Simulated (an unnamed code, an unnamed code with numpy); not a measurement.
```
! title: Band extrema and thermoelectric coefficients of AlN (4H polytype, cell built by hand)
! method: DFT r2SCAN, scalar-relativistic, plane waves, PAW; PAW set soft_1
! program: the unnamed code and the unnamed code with numpy post-processing
! settings of one run: cutoff 600 eV, 9×9×2 k-mesh, fixed occupations, PAW set soft 1
! cost: 5 runs, 3 min in all on 4 threads of Intel Xeon at 2.50GHz (Skylake/Cascade Lake), shared host (the runs of this entry)
! notes: Semilocal functionals usually give gaps that are too small, and light masses that are too light along with them. The cell was built by hand with ideal stacking and relaxed free-standing, without a substrate.
! gap: 4.662 eV, indirect
! valence-band maximum: Γ
! conduction-band minimum: M
! electron masses (mₑ): 0.404, 0.43, 0.501
! electron valleys: 3
! hole masses (mₑ): 0.253, 4.87, 4.87
! Seebeck coefficient at 300 K, n-type 1e19 cm⁻³ (x, y, z): -287, -287, -277 µV/K
! Seebeck coefficient at 300 K, p-type 1e19 cm⁻³ (x, y, z): 468, 468, 373 µV/K
CELL_PARAMETERS angstrom
3.09692 0.00000 0.00000
-1.54846 2.68201 0.00000
0.00000 0.00000 10.03306
ATOMIC_POSITIONS crystal
Al 0.66667 0.33333 0.99984
Al 0.00000 0.00000 0.24873
Al 0.33333 0.66667 0.49984
Al 0.00000 0.00000 0.74873
N 0.66667 0.33333 0.18822
N 0.00000 0.00000 0.43821
N 0.33333 0.66667 0.68822
N 0.00000 0.00000 0.93821
```

[Launcher and loader lines and one remark on files are left out of these logs.]

[Logs are printed without paths, hosts, clocks, repeated set-up lines and the standing remarks that a program may print on its own settings, such as how far it seeks lower states.]

[Hosts, paths, dates, database ids (printed as entryN), source tags and the programs' standing remarks are cut or masked in the printed files.]
